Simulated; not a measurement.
## A breaking trace: O, between Ni (111) faces with pyramids

Wanted: the geometry, energy and conductance at each step of a pull.

Program: an electronic-structure code. Level of theory: DFT PBE, plane waves, PAW; relaxation of a junction, electrodes held but for their tips, in the first sound run; inputs show where later runs differ. Results are calculated unless marked as measured.

### 1. The starting structure

The cell holds 63 atoms: 62 Ni and 1 O. Cell: a = 7.467 Å, b = 7.467 Å, c = 21.616 Å, α = 90.0°, β = 90.0°, γ = 60.0°. Electrodes: Ni (111) 3x3 face with a four-atom pyramid; the apex atoms were set 3.610 Å apart. Regions: lower lead, 31 atoms (31 Ni); bridge, 1 atom (1 O); upper lead, 31 atoms (31 Ni). The structure is stacked along c, and the current runs across the ab planes.

### 2. Relaxation of the scattering region, displacement 0 Å

The bridge and the electrodes' tips relax, while 54 atoms stay at the lead's spacing, so that the ends still repeat as a lead.

input.yaml reads:

```yaml
crystal:
  lattice:
    - [7.4670476093, 0.0, 0.0]
    - [3.7335238047, 6.4666529209, 0.0]
    - [0.0, 0.0, 21.6159383153]
  atoms:
    - { symbol: Ni, position: [0.722222222, 0.722222222, 0.0], spin: 0.8 }
    - { symbol: Ni, position: [0.722222222, 0.055555556, 0.0], spin: 0.8 }
    - { symbol: Ni, position: [0.722222222, 0.388888889, 0.0], spin: 0.8 }
    - { symbol: Ni, position: [0.055555556, 0.722222222, 0.0], spin: 0.8 }
    - { symbol: Ni, position: [0.055555556, 0.055555556, 0.0], spin: 0.8 }
    - { symbol: Ni, position: [0.055555556, 0.388888889, 0.0], spin: 0.8 }
    - { symbol: Ni, position: [0.388888889, 0.722222222, 0.0], spin: 0.8 }
    - { symbol: Ni, position: [0.388888889, 0.055555556, 0.0], spin: 0.8 }
    - { symbol: Ni, position: [0.388888889, 0.388888889, 0.0], spin: 0.8 }
    - { symbol: Ni, position: [0.833333333, 0.833333333, 0.094017337], spin: 0.8 }
    - { symbol: Ni, position: [0.833333333, 0.166666667, 0.094017337], spin: 0.8 }
    - { symbol: Ni, position: [0.833333333, 0.5, 0.094017337], spin: 0.8 }
    - { symbol: Ni, position: [0.166666667, 0.833333333, 0.094017337], spin: 0.8 }
    - { symbol: Ni, position: [0.166666667, 0.166666667, 0.094017337], spin: 0.8 }
    - { symbol: Ni, position: [0.166666667, 0.5, 0.094017337], spin: 0.8 }
    - { symbol: Ni, position: [0.5, 0.833333333, 0.094017337], spin: 0.8 }
    - { symbol: Ni, position: [0.5, 0.166666667, 0.094017337], spin: 0.8 }
    - { symbol: Ni, position: [0.5, 0.5, 0.094017337], spin: 0.8 }
    - { symbol: Ni, position: [0.944444444, 0.944444444, 0.188034673], spin: 0.8 }
    - { symbol: Ni, position: [0.944444444, 0.277777778, 0.188034673], spin: 0.8 }
    - { symbol: Ni, position: [0.944444444, 0.611111111, 0.188034673], spin: 0.8 }
    - { symbol: Ni, position: [0.277777778, 0.944444444, 0.188034673], spin: 0.8 }
    - { symbol: Ni, position: [0.277777778, 0.277777778, 0.188034673], spin: 0.8 }
    - { symbol: Ni, position: [0.277777778, 0.611111111, 0.188034673], spin: 0.8 }
    - { symbol: Ni, position: [0.611111111, 0.944444444, 0.188034673], spin: 0.8 }
    - { symbol: Ni, position: [0.611111111, 0.277777778, 0.188034673], spin: 0.8 }
    - { symbol: Ni, position: [0.611111111, 0.611111111, 0.188034673], spin: 0.8 }
    - { symbol: Ni, position: [0.388888889, 0.388888889, 0.28205201], spin: 0.8 }
    - { symbol: Ni, position: [0.722222222, 0.388888889, 0.28205201], spin: 0.8 }
    - { symbol: Ni, position: [0.388888889, 0.722222222, 0.28205201], spin: 0.8 }
    - { symbol: Ni, position: [0.5, 0.5, 0.369488133], spin: 0.8 }
    - { symbol: O, position: [0.5, 0.5, 0.452991332], spin: 0.4 }
    - { symbol: Ni, position: [0.5, 0.5, 0.536494531], spin: 0.8 }
    - { symbol: Ni, position: [0.611111111, 0.611111111, 0.623930654], spin: 0.8 }
    - { symbol: Ni, position: [0.277777778, 0.611111111, 0.623930654], spin: 0.8 }
    - { symbol: Ni, position: [0.611111111, 0.277777778, 0.623930654], spin: 0.8 }
    - { symbol: Ni, position: [0.388888889, 0.388888889, 0.71794799], spin: 0.8 }
    - { symbol: Ni, position: [0.388888889, 0.722222222, 0.71794799], spin: 0.8 }
    - { symbol: Ni, position: [0.388888889, 0.055555556, 0.71794799], spin: 0.8 }
    - { symbol: Ni, position: [0.722222222, 0.388888889, 0.71794799], spin: 0.8 }
    - { symbol: Ni, position: [0.722222222, 0.722222222, 0.71794799], spin: 0.8 }
    - { symbol: Ni, position: [0.722222222, 0.055555556, 0.71794799], spin: 0.8 }
    - { symbol: Ni, position: [0.055555556, 0.388888889, 0.71794799], spin: 0.8 }
    - { symbol: Ni, position: [0.055555556, 0.722222222, 0.71794799], spin: 0.8 }
    - { symbol: Ni, position: [0.055555556, 0.055555556, 0.71794799], spin: 0.8 }
    - { symbol: Ni, position: [0.5, 0.5, 0.811965327], spin: 0.8 }
    - { symbol: Ni, position: [0.5, 0.833333333, 0.811965327], spin: 0.8 }
    - { symbol: Ni, position: [0.5, 0.166666667, 0.811965327], spin: 0.8 }
    - { symbol: Ni, position: [0.833333333, 0.5, 0.811965327], spin: 0.8 }
    - { symbol: Ni, position: [0.833333333, 0.833333333, 0.811965327], spin: 0.8 }
    - { symbol: Ni, position: [0.833333333, 0.166666667, 0.811965327], spin: 0.8 }
    - { symbol: Ni, position: [0.166666667, 0.5, 0.811965327], spin: 0.8 }
    - { symbol: Ni, position: [0.166666667, 0.833333333, 0.811965327], spin: 0.8 }
    - { symbol: Ni, position: [0.166666667, 0.166666667, 0.811965327], spin: 0.8 }
    - { symbol: Ni, position: [0.611111111, 0.611111111, 0.905982663], spin: 0.8 }
    - { symbol: Ni, position: [0.611111111, 0.944444444, 0.905982663], spin: 0.8 }
    - { symbol: Ni, position: [0.611111111, 0.277777778, 0.905982663], spin: 0.8 }
    - { symbol: Ni, position: [0.944444444, 0.611111111, 0.905982663], spin: 0.8 }
    - { symbol: Ni, position: [0.944444444, 0.944444444, 0.905982663], spin: 0.8 }
    - { symbol: Ni, position: [0.944444444, 0.277777778, 0.905982663], spin: 0.8 }
    - { symbol: Ni, position: [0.277777778, 0.611111111, 0.905982663], spin: 0.8 }
    - { symbol: Ni, position: [0.277777778, 0.944444444, 0.905982663], spin: 0.8 }
    - { symbol: Ni, position: [0.277777778, 0.277777778, 0.905982663], spin: 0.8 }
magnetization:
  spin_polarized: true
kpoints:
  mp_grid: { grid: [2, 2, 1] }
scf:
  occupations: { method: fermi_dirac, width: 0.1 }
hamiltonian:
  xc: pbe
relax:
  constraints:
    - { sites: [0, 1, 2, 3, 4, 5, 6, 7, 8, 9, 10, 11, 12, 13, 14, 15, 16, 17, 18, 19, 20, 21, 22, 23, 24, 25, 26, 36, 37, 38, 39, 40, 41, 42, 43, 44, 45, 46, 47, 48, 49, 50, 51, 52, 53, 54, 55, 56, 57, 58, 59, 60, 61, 62] }
  f_tol: 0.05
  max_steps: 45
```

Launch:

```
> dft run input.yaml --threads 16 --pin off --max-ram 61440MiB --backend cuda --events-out ev --progress --plain --runs-dir out
```

Numbers of over 12 decimals in the logs are rounded to 6 here.

The log of the run:

```text
Engine: dft, aarch64-unknown-linux-gnu
Pseudopotentials: kind: paw
Pseudopotential: Ni, paw, valence charge 18, recommended cutoff 420 eV (normal), Ni.paw
Pseudopotential: O, paw, valence charge 6, recommended cutoff 420 eV (normal), O.paw
Functional definition: PBE
  parameter kappa = 0.804
  parameter beta = 0.066725
  exchange = pbe_x(kappa = kappa, mu = beta*pi^2/3)
  correlation = pbe_c(beta = beta)
[...]
Crystal: 63 atoms, lattice volume = 1043.765 Å³
Basis set: ecut = 420 eV, 20401 PW (Γ), exchange–correlation on 100×100×300 points (8 copies of the dense FFT grid, shifted against one another)
Bands: 704, of which v1, the nominal top of the filled ones, is band 561 counted from 1 (560 counted from 0)
Symmetry: 12 space group operations
Space group: P-3m1 (ITA 164), of the structure as read, at distance tolerance 1.0e-4 Å
Magnetic group: BNS 164.85 (UNI 1315), of the structure as read, at distance tolerance 1.0e-4 Å
k-points: 2 of 4
Non-local potential: Ni, projectors of the file, l = 0: 3, l = 1: 2, l = 2: 3, l = 3: 1
Non-local potential: O, projectors of the file, l = 0: 2, l = 1: 2, l = 2: 1
PAW form: soft (Blöchl's): semilocal exchange-correlation on the pseudo side does not see the compensation charge
PAW one-centre angular grid: Ni, 590 points (default); XC on 64 Gauss nodes
PAW one-centre angular grid: O, 110 points (default); XC on 64 Gauss nodes
Initial density: superposition of atomic densities (chi_scale 0.1, normalization cell, long waves of neutral atoms (reshape's long-wave potential 2.51 eV rms, cloud 1.90 Å wide))
Starting moments: Σ|m| = 50 μB on 63 of 63 sites
Initial wavefunctions: pseudopotential atomic-orbital guess
[...]
Functional: x = pbe(κ = 0.804, μ = 0.219515), c = pbe(β = 0.066725)
SCF iter   1: F=—  HF=-362559.380332 eV  |F-HF|=—  |Δ(HF+E_count)|=         —  Δρ=3.42e-2 (↑3.02e-2 ↓3.42e-2)  dr2=1.81e2  dr2_m=1.69e0  M=45.405 μB ∫|m|=48.807 μB  β_m=0.30  ethr=3.10e-3  ⟨swp⟩=6.2  Hψ=11172  notcnv=0  defer=118
Mixer restart at iter 1: flushing history
preconditioner: auto → none  [metal: Δε(μ)=0.016 eV  Ē_g=7.741 eV  σ=0.100 eV  W_gap=0.04  n_scr=372 (ndim 8)  ℏωp=28.8 eV  f_vac=0.286  D(μ)=115.55/eV (n_scr^D=1578)  sad-step TF]
SCF iter   2: F=—  HF=-362571.294537 eV  |F-HF|=—  |Δ(HF+E_count)|=    1.19e1  Δρ=2.35e-2 (↑2.35e-2 ↓2.26e-2)  dr2=1.96e2  dr2_m=1.21e0  M=43.931 μB ∫|m|=47.927 μB  β_m=0.14  ethr=3.10e-3  ⟨swp⟩=3.0  Hψ=4760  notcnv=0  defer=353
[...]
SCF iter  27: F=-362614.062419 eV  HF=-362614.062465 eV  |F-HF|=4.57e-5  |Δ(HF+E_count)|=   1.30e-5  Δρ=4.94e-5 (↑1.44e-5 ↓4.94e-5)  dr2=4.99e-5  dr2_m=4.09e-6  M=41.304 μB ∫|m|=47.535 μB  ethr=3.44e-9  ⟨swp⟩=2.0  Hψ=6793  notcnv=0
SCF 1 converged in 27 iterations: F = -362614.062419 eV  dr2 = 4.99e-5
  greatest PAW one-centre occupation: 1.001 electrons in one spin orbital (limit 2), on the Ni atom at site 29 (counted from 0), in its partial waves of l = 1
relax step   1: F+E_penalty+E_count = -362614.06241937 eV  Δ(F+E_penalty+E_count) = +0.000e0 eV  max|allowed force component| = 1.202e0 eV/Å  Δτ_max = 0.0000 Å  (27 SCF iters, dr2 threshold 6.25e-5 eV, accepted)
[...]
Starting moments: Σ|m| = 50 μB on 63 of 63 sites; this step starts from the density that it was given
[...]
iter 1 solved again at ethr=1.24e-5 eV; its pass at ethr=3.10e-3 eV (dr2=1.39e-1 eV) is discarded
SCF iter   1: F=—  HF=-362614.278600 eV  |F-HF|=—  |Δ(HF+E_count)|=         —  Δρ=3.32e-3 (↑2.35e-3 ↓3.32e-3)  dr2=1.24e-1  dr2_m=3.54e-2  M=41.290 μB ∫|m|=47.515 μB  β_m=0.65  ethr=1.24e-5  ⟨swp⟩=2.0  Hψ=8838  notcnv=0  defer=351
preconditioner: auto → none  [metal: Δε(μ)=0.010 eV  Ē_g=7.916 eV  σ=0.100 eV  W_gap=0.02  n_scr=108 (ndim 8)  ℏωp=28.8 eV  f_vac=0.302  D(μ)=105.59/eV (n_scr^D=1384)]
SCF iter   2: F=—  HF=-362614.457865 eV  |F-HF|=—  |Δ(HF+E_count)|=   1.79e-1  Δρ=5.14e-3 (↑2.51e-3 ↓5.14e-3)  dr2=5.01e0  dr2_m=8.12e-2  M=41.705 μB ∫|m|=47.925 μB  β_m=0.16  ethr=1.11e-5  ⟨swp⟩=2.8  Hψ=5388  notcnv=0  defer=357  recentre
[...]
SCF 2 converged in 15 iterations: F = -362614.298661 eV  dr2 = 3.59e-5
[...]
relax step   2: F+E_penalty+E_count = -362614.29866081 eV  Δ(F+E_penalty+E_count) = -2.362e-1 eV  max|allowed force component| = 8.189e-1 eV/Å  Δτ_max = 0.0449 Å  (15 SCF iters, dr2 threshold 9.03e-5 eV, accepted)
[...]
SCF 3 converged in 19 iterations: F = -362614.412456 eV  dr2 = 1.20e-5
[...]
relax step   3: F+E_penalty+E_count = -362614.41245615 eV  Δ(F+E_penalty+E_count) = -1.138e-1 eV  max|allowed force component| = 1.591e-1 eV/Å  Δτ_max = 0.0623 Å  (19 SCF iters, dr2 threshold 4.19e-5 eV, accepted)
[...]
SCF 4 converged in 22 iterations: F = -362614.417481 eV  dr2 = 8.75e-8
[...]
relax step   4: F+E_penalty+E_count = -362614.41748145 eV  Δ(F+E_penalty+E_count) = -5.025e-3 eV  max|allowed force component| = 3.015e-2 eV/Å  Δτ_max = 0.0120 Å  (22 SCF iters, accepted)
SCF converged after 22 iterations
[...]
- { symbol: Ni, position: [0.055556, 0.388889, 2.142857306940997e-10] }
    - { symbol: Ni, position: [0.388889, 0.722222222, 2.142857306940997e-10] }
    - { symbol: Ni, position: [0.388889, 0.055556, 2.142857306940997e-10] }
    - { symbol: Ni, position: [0.388889, 0.388889, 2.142857306940997e-10] }
    - { symbol: Ni, position: [0.833333, 0.833333, 0.094017] }
    - { symbol: Ni, position: [0.833333, 0.166667, 0.094017] }
    - { symbol: Ni, position: [0.833333, 0.500000, 0.094017] }
    - { symbol: Ni, position: [0.166666667, 0.833333, 0.094017] }
    - { symbol: Ni, position: [0.166667, 0.166667, 0.094017] }
    - { symbol: Ni, position: [0.166667, 0.500000, 0.094017] }
    - { symbol: Ni, position: [0.5, 0.833333, 0.094017] }
    - { symbol: Ni, position: [0.500000, 0.166667, 0.094017] }
    - { symbol: Ni, position: [0.500000, 0.500000, 0.094017] }
    - { symbol: Ni, position: [0.944444, 0.944444, 0.188035] }
    - { symbol: Ni, position: [0.944444, 0.277778, 0.188035] }
    - { symbol: Ni, position: [0.944444, 0.611111, 0.188035] }
    - { symbol: Ni, position: [0.277778, 0.944444, 0.188035] }
    - { symbol: Ni, position: [0.277777778, 0.277778, 0.188035] }
    - { symbol: Ni, position: [0.277777778, 0.611111111, 0.188035] }
    - { symbol: Ni, position: [0.611111, 0.944444, 0.188035] }
    - { symbol: Ni, position: [0.611111, 0.277777778, 0.188035] }
    - { symbol: Ni, position: [0.611111, 0.611111111, 0.188035] }
    - { symbol: Ni, position: [0.394510, 0.394510, 0.279197] }
    - { symbol: Ni, position: [0.710980, 0.394510, 0.279197] }
    - { symbol: Ni, position: [0.394510, 0.710980, 0.279197] }
    - { symbol: Ni, position: [0.500000, 0.500000, 0.371974] }
    - { symbol: O, position: [0.500000, 0.500000, 0.452991] }
    - { symbol: Ni, position: [0.500000, 0.500000, 0.534009] }
    - { symbol: Ni, position: [0.605490, 0.605490, 0.626786] }
    - { symbol: Ni, position: [0.289020, 0.605490, 0.626786] }
    - { symbol: Ni, position: [0.605490, 0.289020, 0.626786] }
    - { symbol: Ni, position: [0.388889, 0.388889, 0.717948] }
    - { symbol: Ni, position: [0.388889, 0.722222222, 0.717948] }
    - { symbol: Ni, position: [0.388889, 0.055556, 0.717948] }
    - { symbol: Ni, position: [0.722222, 0.388889, 0.717948] }
    - { symbol: Ni, position: [0.722222, 0.722222222, 0.717948] }
    - { symbol: Ni, position: [0.722222, 0.055556, 0.717948] }
    - { symbol: Ni, position: [0.055556, 0.388889, 0.717948] }
    - { symbol: Ni, position: [0.055556, 0.722222222, 0.717948] }
    - { symbol: Ni, position: [0.055556, 0.055556, 0.717948] }
    - { symbol: Ni, position: [0.500000, 0.500000, 0.811965] }
[...]
- { symbol: Ni, position: [0.166667, 0.500000, 0.811965] }
    - { symbol: Ni, position: [0.166666667, 0.833333, 0.811965] }
    - { symbol: Ni, position: [0.166667, 0.166667, 0.811965] }
    - { symbol: Ni, position: [0.611111, 0.611111111, 0.905983] }
    - { symbol: Ni, position: [0.611111, 0.944444, 0.905983] }
    - { symbol: Ni, position: [0.611111, 0.277777778, 0.905983] }
    - { symbol: Ni, position: [0.944444, 0.611111, 0.905983] }
    - { symbol: Ni, position: [0.944444, 0.944444, 0.905983] }
    - { symbol: Ni, position: [0.944444, 0.277778, 0.905983] }
    - { symbol: Ni, position: [0.277777778, 0.611111111, 0.905983] }
    - { symbol: Ni, position: [0.277778, 0.944444, 0.905983] }
    - { symbol: Ni, position: [0.277777778, 0.277778, 0.905983] }
```

Wall time 23 s (1 × NVIDIA GB200 with 16 threads of Arm Neoverse V2, shared host); peak memory 2 GiB.

Relaxation path:

```
step  energy less that of the first step (eV)  largest force component (eV/Å)
   1                                   0.0000                          1.2021
   2                                  -0.2362                          0.8189
   3                                  -0.3500                          0.1591
   4                                  -0.3551                          0.0301
```

The run keeps the 12 symmetry operations that it works with, so distortions that break them were not tested.

The atoms that moved most (Å):

```
atom      dx      dy      dz  length
Ni28   0.063   0.036  -0.062   0.095
Ni30   0.000  -0.073  -0.062   0.095
Ni29  -0.063   0.036  -0.062   0.095
Ni36   0.000   0.073   0.062   0.095
Ni35   0.063  -0.036   0.062   0.095
Ni34  -0.063  -0.036   0.062   0.095
Ni33   0.000   0.000  -0.054   0.054
Ni31   0.000   0.000   0.054   0.054
```

Numbers from this step:

```
energy at zero smearing : -362612.6921 eV
total moment            : 41.18 μB
absolute moment         : 47.43 μB
```

Site moment by element, in μB:

```
element  atoms   mean  spread (r.m.s.)  least  largest
     Ni     62  0.697            0.075  0.627    0.901
      O      1  0.257            0.000  0.257    0.257
```

The atoms farthest from the mean of their element:

```
atom        x, y, z (Å)  site moment (μB)
Ni36  5.60, 1.87, 13.55             0.901
Ni34  6.78, 3.92, 13.55             0.901
Ni35  4.42, 3.92, 13.55             0.901
Ni28   4.42, 2.55, 6.04             0.901
Ni30   5.60, 4.60, 6.04             0.901
Ni29   6.78, 2.55, 6.04             0.901
Ni33  5.60, 3.23, 11.54             0.798
Ni31   5.60, 3.23, 8.04             0.798
```

The largest force component on a free atom ends at 0.030 eV/Å, under the limit of 0.05. The apex atoms end 3.50 Å apart, and their nearest bridge atoms lie at 1.75 Å (Ni–O) and 1.75 Å (Ni–O).

[end of part 1 of 7]

[Logs are printed without paths, hosts, clocks, repeated set-up lines and the standing remarks that a program may print on its own settings, such as how far it seeks lower states.]

[Hosts, paths, dates, database ids (printed as entryN), source tags and the programs' standing remarks are cut or masked in the printed files.]
